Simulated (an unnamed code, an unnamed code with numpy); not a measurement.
## KCuBr2 (invented, CuAu-ordered zincblende type): pressure against V/V0, fitted and tested on a withheld row

System: KCuBr2 (invented, CuAu-ordered zincblende type), 1 K, 1 Cu and 2 Br in the cell, space group P-4m2. Cell as run: a = 4.324, b = 4.324, c = 6.797 Å, angles 90.0, 90.0, 90.0°, 4 atoms. From the study “KCuBr2 (invented, CuAu-ordered zincblende type): band edges against volume”.

Method: DFT PBEsol, scalar-relativistic, plane waves, PAW (unnamed code). Settings shared by all rows: cutoff 420 eV, 6×6×4 k-mesh. A parabola through the 4 points from -1.2 to 0.7 GPa with the conduction minimum at Γ gives a gap of 1.21 eV and a slope of 62 meV/GPa at zero pressure. Semilocal functionals usually give gaps that are too small, and light masses that are too light along with them. Spin–orbit coupling is left out, which can shift and split bands of the heavier elements. The structure was built on a prototype and is not known to exist; its stability against other structures was not tested.

Computed values, one withheld:

```
V/V0  pressure (GPa)
0.85            4.86
 0.9            2.89
0.94            1.58
0.97            0.74
   1            0.00
1.03           -0.63
1.06               ?
```

**Question.** Choose a law, fit it, and give the withheld pressure (V/V0 = 1.06).

**Law.** The bulk modulus is B = −dP/d ln V, and it changes with volume, so the pressure is fitted as a parabola in u = ln(V/0.97). In symbols, P = c0 + c1 u + c2 u², with pressure in GPa.

**Fit.** Least squares on 6 rows gives c0 = 0.73806, c1 = -25.4452 and c2 = 43.6977.

```
V/V0          u  computed     fit  computed − fit
0.85   -0.13206      4.86   4.860           0.000
 0.9  -0.074901      2.89   2.889           0.001
0.94  -0.031416      1.58   1.581          -0.001
0.97          0      0.74   0.738           0.002
   1   0.030459      0.00   0.004          -0.004
1.03   0.060018     -0.63  -0.632           0.002
```

At V = 0.97, where u = 0, the slope gives B = −dP/d ln V = 25.4 GPa. The fit crosses zero pressure at u = 0.0306, V = 1.

**Prediction.** At V/V0 = 1.06, u = 0.088728, so the law predicts -1.176 GPa. The computed value is -1.17 GPa, within one unit of its last digit of the prediction. The row lies beyond the fitted rows, so this is an extrapolation. The miss is of the size of the rounding of the printed values.

Measured cost of this study's runs, whether or not they are used above (unnamed code, PBEsol, KCuBr2, 4 atoms, cutoff 420 eV), all on 4 threads of Arm Neoverse V2, shared host:

| run | k-mesh | dense mesh | runs | wall time |
| --- | --- | --- | --- | --- |
| SCF | 4×4×4 | – | 1 | 1.4 s |
| cell relaxation | 4×4×4 | – | 1 | 9.5 s |
| cell relaxation | 6×6×4 | – | 8 | 5.2 to 22 s each |
| SCF, dense-mesh levels and bands, from a saved state | 6×6×4 | 10×10×6 | 7 | 9.3 to 10 s each |
| SCF and states at listed k-points, from a saved state | 6×6×4 | – | 15 | 3.2 to 13 s each |

[Launcher and loader lines and one remark on files are left out of these logs.]

[Logs are printed without paths, hosts, clocks, repeated set-up lines and the standing remarks that a program may print on its own settings, such as how far it seeks lower states.]

[Hosts, paths, dates, database ids (printed as entryN), source tags and the programs' standing remarks are cut or masked in the printed files.]
